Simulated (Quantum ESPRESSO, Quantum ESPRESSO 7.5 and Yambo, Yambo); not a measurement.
**BP (honeycomb monolayer): G0W0 with Yambo, start to end**

How does a plane-wave GW calculation on BP (honeycomb monolayer) run from the first input to the gap?

Main program and level: Quantum ESPRESSO 7.5 and Yambo 5.3.0; PBE and many-body steps on it, plane waves.

### 1. The structure

The cell holds 2 atoms: 1 B and 1 P. Cell: a = 3.213 Å, b = 3.213 Å, c = 14.000 Å, α = 90.0°, β = 90.0°, γ = 120.0°. Vacuum lies along c.

The structure was relaxed with PBE. The runs that relaxed it are not among those shown.

### 2. Ground state

This step: Quantum ESPRESSO 7.5; DFT, PBE, plane waves, norm-conserving pseudopotentials.

The ground-state density comes first.

File pw.in:

```
&control
  calculation = 'scf'
  prefix = 'x'
  outdir = 'o'
  pseudo_dir = 'pseudo'
/
&system
  ibrav = 0
  nat = 2
  ntyp = 2
  ecutwfc = 68.0
  nbnd = 9
  force_symmorphic = .true.
/
&electrons
  conv_thr = 1e-10
  electron_maxstep = 80
  mixing_beta = 0.5
/
ATOMIC_SPECIES
  B 10.81 B.upf
  P 30.974 P.upf
CELL_PARAMETERS angstrom
  3.2130031113 0.0000000002 0.0000000000
  -1.6065015558 2.7825423167 0.0000000000
  0.0000000000 0.0000000000 14.0000000000
ATOMIC_POSITIONS crystal
  B 0.3333333333 0.6666666667 0.5000000000
  P 0.6666666667 0.3333333333 0.5000000000
K_POINTS automatic
  12 12 1 0 0 0
```

Started as:

```
$ OMP_NUM_THREADS=1 mpirun -n 4 pw.x -nk 4 -in pw.in > pw.out
```

Log:

```text
Program PWSCF v.7.5 starts

     This program is part of the open-source Quantum ESPRESSO suite
     for quantum simulation of materials; please cite
         "P. Giannozzi et al., J. Phys.:Condens. Matter 21 395502 (2009);
         "P. Giannozzi et al., J. Phys.:Condens. Matter 29 465901 (2017);
         "P. Giannozzi et al., J. Chem. Phys. 152 154105 (2020);
     in publications or presentations arising from this work. More details at
     Message from routine setup:
     using ibrav=0 with symmetry is DISCOURAGED, use correct ibrav instead

     G-vector sticks info

     bravais-lattice index     =            0
     lattice parameter (alat)  =       6.0717  a.u.
     unit-cell volume          =     844.6515 (a.u.)^3
     number of atoms/cell      =            2
     number of atomic types    =            2
     number of electrons       =         8.00
     number of Kohn-Sham states=            9
     kinetic-energy cutoff     =      68.0000  Ry
     charge density cutoff     =     272.0000  Ry
     scf convergence threshold =      1.0E-10
     mixing beta               =       0.5000
     number of iterations used =            8  plain     mixing
     Exchange-correlation= PBE
                           (   1   4   3   4   0   0   0)

     celldm(1)=   6.071696  celldm(2)=   0.000000  celldm(3)=   0.000000
     celldm(4)=   0.000000  celldm(5)=   0.000000  celldm(6)=   0.000000

     crystal axes: (cart. coord. in units of alat)
               a(1) = (   1.000000   0.000000   0.000000 )
               a(2) = (  -0.500000   0.866025   0.000000 )
               a(3) = (   0.000000   0.000000   4.357294 )

     reciprocal axes: (cart. coord. in units 2 pi/alat)
               b(1) = (  1.000000  0.577350 -0.000000 )
               b(2) = ( -0.000000  1.154701  0.000000 )
               b(3) = (  0.000000 -0.000000  0.229500 )
     Pseudo is Norm-conserving + core correction, Zval =  3.0
     Generated using ONCVPSP code by D. R. Hamann
     Using radial grid of 1534 points,  4 beta functions with:
     Pseudo is Norm-conserving + core correction, Zval =  5.0
     Generated using ONCVPSP code by D. R. Hamann
     Using radial grid of 1298 points,  6 beta functions with:
     B                 3.00    10.81000     B ( 1.00)
     P                 5.00    30.97400     P ( 1.00)

     12 Sym. Ops. (no inversion) found

   Cartesian axes

     site n.     atom                  positions (alat units)
         1        B      tau(   1) = (  -0.0000000   0.5773503   2.1786471  )
         2        P      tau(   2) = (   0.5000000   0.2886751   2.1786471  )

     number of k points=    19
                       cart. coord. in units 2pi/alat
        k(    1) = (   0.0000000   0.0000000   0.0000000), wk =   0.0138889
        k(    2) = (  -0.0000000   0.0962250   0.0000000), wk =   0.0833333
        k(    3) = (  -0.0000000   0.1924501   0.0000000), wk =   0.0833333
        k(    4) = (  -0.0000000   0.2886751   0.0000000), wk =   0.0833333
        k(    5) = (  -0.0000000   0.3849002   0.0000000), wk =   0.0833333
        k(    6) = (  -0.0000000   0.4811252   0.0000000), wk =   0.0833333
        k(    7) = (   0.0000000  -0.5773503   0.0000000), wk =   0.0416667
        k(    8) = (   0.0833333   0.1443376   0.0000000), wk =   0.0833333
        k(    9) = (   0.0833333   0.2405626   0.0000000), wk =   0.1666667
        k(   10) = (   0.0833333   0.3367877   0.0000000), wk =   0.1666667
     [... 7 further rows ...]
        k(   18) = (   0.2500000   0.5292377   0.0000000), wk =   0.1666667
        k(   19) = (   0.3333333   0.5773503   0.0000000), wk =   0.0277778

     Dense  grid:    63979 G-vectors     FFT dimensions: (  32,  32, 144)

     Initial potential from superposition of free atoms

     starting charge       7.9996, renormalised to       8.0000
     Starting wfcs are    8 randomized atomic wfcs +    1 random wfcs

     per-process dynamical memory:    42.0 Mb

     Self-consistent Calculation

     iteration #  1     ecut=    68.00 Ry     beta= 0.50

     total energy              =     -19.70770457 Ry
     estimated scf accuracy    <       0.17792628 Ry

     iteration #  2     ecut=    68.00 Ry     beta= 0.50

     total energy              =     -19.73551642 Ry
     estimated scf accuracy    <       0.01870297 Ry

     iteration #  3     ecut=    68.00 Ry     beta= 0.50

     total energy              =     -19.73737694 Ry
     estimated scf accuracy    <       0.00227271 Ry

     iteration #  4     ecut=    68.00 Ry     beta= 0.50

     total energy              =     -19.73756447 Ry
     estimated scf accuracy    <       0.00012120 Ry

     iteration #  5     ecut=    68.00 Ry     beta= 0.50

     total energy              =     -19.73758024 Ry
     estimated scf accuracy    <       0.00001288 Ry

     iteration #  6     ecut=    68.00 Ry     beta= 0.50

     total energy              =     -19.73758209 Ry
     estimated scf accuracy    <       0.00000021 Ry

     iteration #  7     ecut=    68.00 Ry     beta= 0.50

     total energy              =     -19.73758229 Ry
     estimated scf accuracy    <       0.00000018 Ry

     iteration #  8     ecut=    68.00 Ry     beta= 0.50

     total energy              =     -19.73758229 Ry
     estimated scf accuracy    <       0.00000002 Ry

     iteration #  9     ecut=    68.00 Ry     beta= 0.50

     total energy              =     -19.73758230 Ry
     estimated scf accuracy    <          4.6E-10 Ry

     iteration # 10     ecut=    68.00 Ry     beta= 0.50

     total energy              =     -19.73758230 Ry
     estimated scf accuracy    <          2.9E-10 Ry

     iteration # 11     ecut=    68.00 Ry     beta= 0.50

     End of self-consistent calculation

          k = 0.0000 0.0000 0.0000 (  7899 PWs)   bands (ev):

   -16.1762  -6.6286  -4.1564  -4.1564   1.2673   2.1654   2.1654   2.5843
     2.9239

          k =-0.0000 0.0962 0.0000 (  7931 PWs)   bands (ev):

   -16.0707  -6.5141  -4.6920  -4.3601   1.3847   1.9743   2.5935   2.7150
     3.1795

          k =-0.0000 0.1925 0.0000 (  7968 PWs)   bands (ev):

   -15.7574  -6.1733  -5.9529  -4.8311   1.4594   1.8674   3.1026   3.6206
     3.7322

          k =-0.0000 0.2887 0.0000 (  8002 PWs)   bands (ev):

     [... further k-points ...]

     highest occupied, lowest unoccupied level (ev):    -2.4907   -1.5921

!    total energy              =     -19.73758230 Ry
     estimated scf accuracy    <          1.2E-12 Ry

     The total energy is the sum of the following terms:
     one-electron contribution =     -77.39190710 Ry
     hartree contribution      =      39.83619177 Ry
     xc contribution           =      -6.50500439 Ry
     ewald contribution        =      24.32313742 Ry

     convergence has been achieved in  11 iterations

     XML data file, charge density, pseudopotentials, collected wavefunctions

=------------------------------------------------------------------------------=
   JOB DONE.
=------------------------------------------------------------------------------=
```

Run time: 6.8 s. Hardware: 4 MPI ranks of Arm Neoverse V1, shared host; peak memory 0.33 GiB; 27 s of CPU time.

This step gave:

```yaml
total_energy: -268.5435 eV
gap: 0.8986 eV
k_of_the_valence_top: 0.3333, 0.3333, 0
k_of_the_conduction_bottom: 0.3333, 0.3333, 0
least_direct_gap: 0.8986 eV
```

The gap is direct, at (0.333, 0.333, 0.000).

### 3. Bands along the symmetry lines

The cheap functional maps the bands first; the places of the edges decide which points the dearer methods must see.

File pw.in:

```
&control
  calculation = 'bands'
  prefix = 'x'
  outdir = 'o'
  pseudo_dir = 'pseudo'
/
&system
  ibrav = 0
  nat = 2
  ntyp = 2
  ecutwfc = 68.0
  nbnd = 10
  force_symmorphic = .true.
/
&electrons
  conv_thr = 1e-9
  electron_maxstep = 80
  diago_full_acc = .true.
  diago_thr_init = 5e-6
/
ATOMIC_SPECIES
  B 10.81 B.upf
  P 30.974 P.upf
CELL_PARAMETERS angstrom
  3.2130031113 0.0000000002 0.0000000000
  -1.6065015558 2.7825423167 0.0000000000
  0.0000000000 0.0000000000 14.0000000000
ATOMIC_POSITIONS crystal
  B 0.3333333333 0.6666666667 0.5000000000
  P 0.6666666667 0.3333333333 0.5000000000
K_POINTS crystal
  25
  0.00000000 0.00000000 0.00000000 1
  0.06250000 0.00000000 0.00000000 1
  0.12500000 0.00000000 0.00000000 1
  0.18750000 0.00000000 0.00000000 1
  0.25000000 0.00000000 0.00000000 1
  0.31250000 0.00000000 0.00000000 1
  0.37500000 0.00000000 0.00000000 1
  0.43750000 0.00000000 0.00000000 1
  0.50000000 0.00000000 0.00000000 1
  0.47916667 0.04166667 0.00000000 1
  0.45833333 0.08333333 0.00000000 1
  0.43750000 0.12500000 0.00000000 1
  0.41666666 0.16666666 0.00000000 1
  0.39583333 0.20833333 0.00000000 1
  0.37500000 0.25000000 0.00000000 1
  0.35416666 0.29166666 0.00000000 1
  0.33333333 0.33333333 0.00000000 1
  0.29166666 0.29166666 0.00000000 1
  0.25000000 0.25000000 0.00000000 1
  0.20833333 0.20833333 0.00000000 1
  0.16666666 0.16666666 0.00000000 1
  0.12500000 0.12500000 0.00000000 1
  0.08333333 0.08333333 0.00000000 1
  0.04166667 0.04166667 0.00000000 1
  0.00000000 0.00000000 0.00000000 1
```

Log:

```text
[banner, memory and clock lines left out]
Program PWSCF v.7.5 starts

     Atomic positions and unit cell read from directory:
     o/x.save/

     Message from routine setup:
     using ibrav=0 with symmetry is DISCOURAGED, use correct ibrav instead

     G-vector sticks info

     bravais-lattice index     =            0
     lattice parameter (alat)  =       6.0717  a.u.
     unit-cell volume          =     844.6515 (a.u.)^3
     number of atoms/cell      =            2
     number of atomic types    =            2
     number of electrons       =         8.00
     number of Kohn-Sham states=           10
     kinetic-energy cutoff     =      68.0000  Ry
     charge density cutoff     =     272.0000  Ry
     Exchange-correlation= PBE
                           (   1   4   3   4   0   0   0)

     celldm(1)=   6.071696  celldm(2)=   0.000000  celldm(3)=   0.000000
     celldm(4)=   0.000000  celldm(5)=   0.000000  celldm(6)=   0.000000

     crystal axes: (cart. coord. in units of alat)
               a(1) = (   1.000000   0.000000   0.000000 )
               a(2) = (  -0.500000   0.866025   0.000000 )
               a(3) = (   0.000000   0.000000   4.357294 )

     reciprocal axes: (cart. coord. in units 2 pi/alat)
               b(1) = (  1.000000  0.577350 -0.000000 )
               b(2) = ( -0.000000  1.154701  0.000000 )
               b(3) = (  0.000000 -0.000000  0.229500 )
     Pseudo is Norm-conserving + core correction, Zval =  3.0
     Generated using ONCVPSP code by D. R. Hamann
     Using radial grid of 1534 points,  4 beta functions with:
     Pseudo is Norm-conserving + core correction, Zval =  5.0
     Generated using ONCVPSP code by D. R. Hamann
     Using radial grid of 1298 points,  6 beta functions with:
     B                 3.00    10.81000     B ( 1.00)
     P                 5.00    30.97400     P ( 1.00)

     12 Sym. Ops. (no inversion) found

   Cartesian axes

     site n.     atom                  positions (alat units)
         1        B      tau(   1) = (  -0.0000000   0.5773503   2.1786471  )
         2        P      tau(   2) = (   0.5000000   0.2886751   2.1786471  )

     number of k points=    25
                       cart. coord. in units 2pi/alat
        k(    1) = (   0.0000000   0.0000000   0.0000000), wk =   0.0800000
        k(    2) = (   0.0625000   0.0360844   0.0000000), wk =   0.0800000
        k(    3) = (   0.1250000   0.0721688   0.0000000), wk =   0.0800000
[...]
[... 13 further rows ...]
        k(   24) = (   0.0416667   0.0721688   0.0000000), wk =   0.0800000
        k(   25) = (   0.0000000   0.0000000   0.0000000), wk =   0.0800000

     Dense  grid:    63979 G-vectors     FFT dimensions: (  32,  32, 144)

     The potential is recalculated from file :
     o/x.save/charge-density

     Starting wfcs are    8 randomized atomic wfcs +    2 random wfcs

     Band Structure Calculation

     End of band structure calculation

          k = 0.0000 0.0000 0.0000 (  7899 PWs)   bands (ev):

   -16.1761  -6.6286  -4.1563  -4.1563   1.2673   2.1654   2.1654   2.5843
     2.9240   3.3344

          k = 0.0625 0.0361 0.0000 (  7929 PWs)   bands (ev):

   -16.1168  -6.5641  -4.4677  -4.2747   1.3347   2.0484   2.4101   2.6579
     3.0911   3.5636

          k = 0.1250 0.0722 0.0000 (  7946 PWs)   bands (ev):

   -15.9396  -6.3716  -5.2670  -4.5775   1.5000   1.8246   2.8776   3.0903
     3.3767   4.2768

[...]
k = 0.0417 0.0722 0.0000 (  7928 PWs)   bands (ev):

   -16.0970  -6.5426  -4.5590  -4.3194   1.3570   2.0476   2.4463   2.6823
     3.1352   3.6531

          k = 0.0000 0.0000 0.0000 (  7899 PWs)   bands (ev):

   -16.1761  -6.6286  -4.1563  -4.1563   1.2673   2.1654   2.1654   2.5843
     2.9240   3.3344

     XML data file, pseudopotentials, collected wavefunctions
```

The job ended after 4.4 s (4 MPI ranks; peak memory 0.25 GiB; 17 s of CPU time).

This step gave:

| Quantity | Value |
| --- | --- |
| gap | 0.8986 eV |
| k of the valence top | 0.3333, 0.3333, 0 |
| k of the conduction bottom | 0.3333, 0.3333, 0 |
| least direct gap | 0.8986 eV |

The gap is 0.899 eV, as in the run before at this level.

The electronic bands at the labelled points (eV, zero at the top of the highest filled band; v1 is the highest filled band, c1 the lowest empty one):

| point | v4 | v3 | v2 | v1 | c1 | c2 | c3 | c4 |
| --- | --- | --- | --- | --- | --- | --- | --- | --- |
| Γ | -13.69 | -4.14 | -1.67 | -1.67 | 3.76 | 4.66 | 4.66 | 5.08 |
| halfway | -12.76 | -4.97 | -3.13 | -2.86 | 3.54 | 4.96 | 5.12 | 6.26 |
| M | -10.90 | -8.32 | -3.65 | -1.05 | 1.48 | 2.84 | 7.84 | 8.78 |
| halfway | -10.66 | -8.12 | -5.00 | -0.71 | 1.39 | 4.83 | 7.55 | 8.05 |
| K | -10.26 | -7.91 | -6.26 | 0.00 | 0.90 | 6.40 | 7.27 | 8.46 |
| halfway | -12.46 | -5.29 | -3.79 | -2.80 | 4.55 | 4.83 | 5.39 | 6.45 |
| Γ | -13.69 | -4.14 | -1.67 | -1.67 | 3.76 | 4.66 | 4.66 | 5.08 |

The electronic bands as a text plot (rows in eV, shown from -8.0 to 5.4 only):

```
    5.1 |++++++   +++                            ++++++      ++++
    4.6 |+++++++++                 +                +++++++++++++
    4.0 |+++++++++   ++          ++                       +++++++
    3.5 |         +++++         +                +++
    2.9 |              +++++++++
    2.3 |                                     +++
    1.8 |                 ++
    1.2 |                   +++++++++++++  +++
    0.7 |                                ++
    0.1 |                              ****
   -0.5 |                          ****    ***
   -1.0 |                   *******           ***
   -1.6 |****             **                                 ****
   -2.1 | *****        ***                       ***      ******
   -2.7 |    **********                             ***
   -3.2 |         ********                             ******
   -3.8 | ********        *******                   ***   ******
   -4.4 |*                       **              ***   ***      *
   -4.9 |         ***              *
   -5.5 |                           **        ***   ***
   -6.0 |            **               ********
   -6.6 |                                        ***
   -7.2 |              ***                    ***
   -7.7 |                 **          ********
         Γ                   M           K                      Γ
```

### 4. Empty states on the mesh, 9×9×1 mesh, 62 bands

The sums over transitions need many empty states on a uniform mesh; this step solves for them.

File pw.in:

```
&control
  calculation = 'nscf'
  prefix = 'x'
  outdir = 'o'
  pseudo_dir = 'pseudo'
/
&system
  ibrav = 0
  nat = 2
  ntyp = 2
  ecutwfc = 68.0
  nbnd = 62
  force_symmorphic = .true.
/
&electrons
  conv_thr = 1e-9
  electron_maxstep = 80
  diago_full_acc = .true.
  diago_thr_init = 5e-6
/
ATOMIC_SPECIES
  B 10.81 B.upf
  P 30.974 P.upf
CELL_PARAMETERS angstrom
  3.2130031113 0.0000000002 0.0000000000
  -1.6065015558 2.7825423167 0.0000000000
  0.0000000000 0.0000000000 14.0000000000
ATOMIC_POSITIONS crystal
  B 0.3333333333 0.6666666667 0.5000000000
  P 0.6666666667 0.3333333333 0.5000000000
K_POINTS automatic
  9 9 1 0 0 0
```

Log:

```text
[banner, memory and clock lines left out]
Program PWSCF v.7.5 starts

     Atomic positions and unit cell read from directory:
     o/x.save/

     Message from routine setup:
     using ibrav=0 with symmetry is DISCOURAGED, use correct ibrav instead

     G-vector sticks info

     bravais-lattice index     =            0
     lattice parameter (alat)  =       6.0717  a.u.
     unit-cell volume          =     844.6515 (a.u.)^3
     number of atoms/cell      =            2
     number of atomic types    =            2
     number of electrons       =         8.00
     number of Kohn-Sham states=           62
     kinetic-energy cutoff     =      68.0000  Ry
     charge density cutoff     =     272.0000  Ry
     Exchange-correlation= PBE
                           (   1   4   3   4   0   0   0)

     celldm(1)=   6.071696  celldm(2)=   0.000000  celldm(3)=   0.000000
     celldm(4)=   0.000000  celldm(5)=   0.000000  celldm(6)=   0.000000

     crystal axes: (cart. coord. in units of alat)
               a(1) = (   1.000000   0.000000   0.000000 )
               a(2) = (  -0.500000   0.866025   0.000000 )
               a(3) = (   0.000000   0.000000   4.357294 )

     reciprocal axes: (cart. coord. in units 2 pi/alat)
               b(1) = (  1.000000  0.577350 -0.000000 )
               b(2) = ( -0.000000  1.154701  0.000000 )
               b(3) = (  0.000000 -0.000000  0.229500 )
     Pseudo is Norm-conserving + core correction, Zval =  3.0
     Generated using ONCVPSP code by D. R. Hamann
     Using radial grid of 1534 points,  4 beta functions with:
     Pseudo is Norm-conserving + core correction, Zval =  5.0
     Generated using ONCVPSP code by D. R. Hamann
     Using radial grid of 1298 points,  6 beta functions with:
     B                 3.00    10.81000     B ( 1.00)
     P                 5.00    30.97400     P ( 1.00)

     12 Sym. Ops. (no inversion) found

   Cartesian axes

     site n.     atom                  positions (alat units)
         1        B      tau(   1) = (  -0.0000000   0.5773503   2.1786471  )
         2        P      tau(   2) = (   0.5000000   0.2886751   2.1786471  )

     number of k points=    12
                       cart. coord. in units 2pi/alat
        k(    1) = (   0.0000000   0.0000000   0.0000000), wk =   0.0246914
        k(    2) = (  -0.0000000   0.1283001   0.0000000), wk =   0.1481481
        k(    3) = (  -0.0000000   0.2566001   0.0000000), wk =   0.1481481
[...]
k(   11) = (   0.2222222   0.5132002   0.0000000), wk =   0.2962963
        k(   12) = (   0.3333333   0.5773503   0.0000000), wk =   0.0493827

     Dense  grid:    63979 G-vectors     FFT dimensions: (  32,  32, 144)

     The potential is recalculated from file :
     o/x.save/charge-density

     Starting wfcs are    8 randomized atomic wfcs +   54 random wfcs

     Band Structure Calculation

     End of band structure calculation

          k = 0.0000 0.0000 0.0000 (  7899 PWs)   bands (ev):

   -16.1761  -6.6286  -4.1563  -4.1563   1.2673   2.1654   2.1654   2.5843
     2.9239   3.3343   5.5480   6.1197   6.2316  10.2748  10.2750  11.0851
    11.0851  11.1306  15.9254  16.6379  16.6379  17.3054  18.5727  20.0272
[...]
27.3608  28.9777  29.3902  29.3902  29.9672  30.0258

          k =-0.0000 0.1283 0.0000 (  7938 PWs)   bands (ev):

[...]
28.1003  28.3883  28.4198  28.5253  28.8845  29.7161

          k =-0.0000 0.2566 0.0000 (  7980 PWs)   bands (ev):

[...]
23.6156  24.4085  25.6657  25.7585  26.0333  26.4448  26.5625  26.6550
    26.8811  27.4376  27.6187  27.7559  27.8499  27.8815  28.9687  29.4327
    30.0761  30.1954  30.4470  30.5055  30.8543  31.8121

          k =-0.0000 0.3849 0.0000 (  7982 PWs)   bands (ev):

     [... further k-points ...]

     highest occupied, lowest unoccupied level (ev):    -2.4907   -1.5921

     XML data file, pseudopotentials, collected wavefunctions
```

Wall time 12 s (4 MPI ranks); peak memory 0.41 GiB; 47 s of CPU time.

This step gave:

* gap: 0.8986 eV
* k of the valence top: 0.3333, 0.3333, 0
* k of the conduction bottom: 0.3333, 0.3333, 0
* least direct gap: 0.8986 eV
* k points computed: 12
* lowest point of the top converged band, above the valence top: 32.21 eV

On this mesh the gap is 0.899 eV.

(Continued in part 2 of 2.)

[Paths, hosts, dates, memory and timing lines, banners, echoed tables and standing remarks are left out of the program output.]

[Logs are printed without paths, hosts, clocks, repeated set-up lines and the standing remarks that a program may print on its own settings, such as how far it seeks lower states.]

[Runs of the session that timed out or met a known fault of the program may be left out.]

[Hosts, paths, dates, database ids (printed as entryN), source tags and the programs' standing remarks are cut or masked in the printed files.]
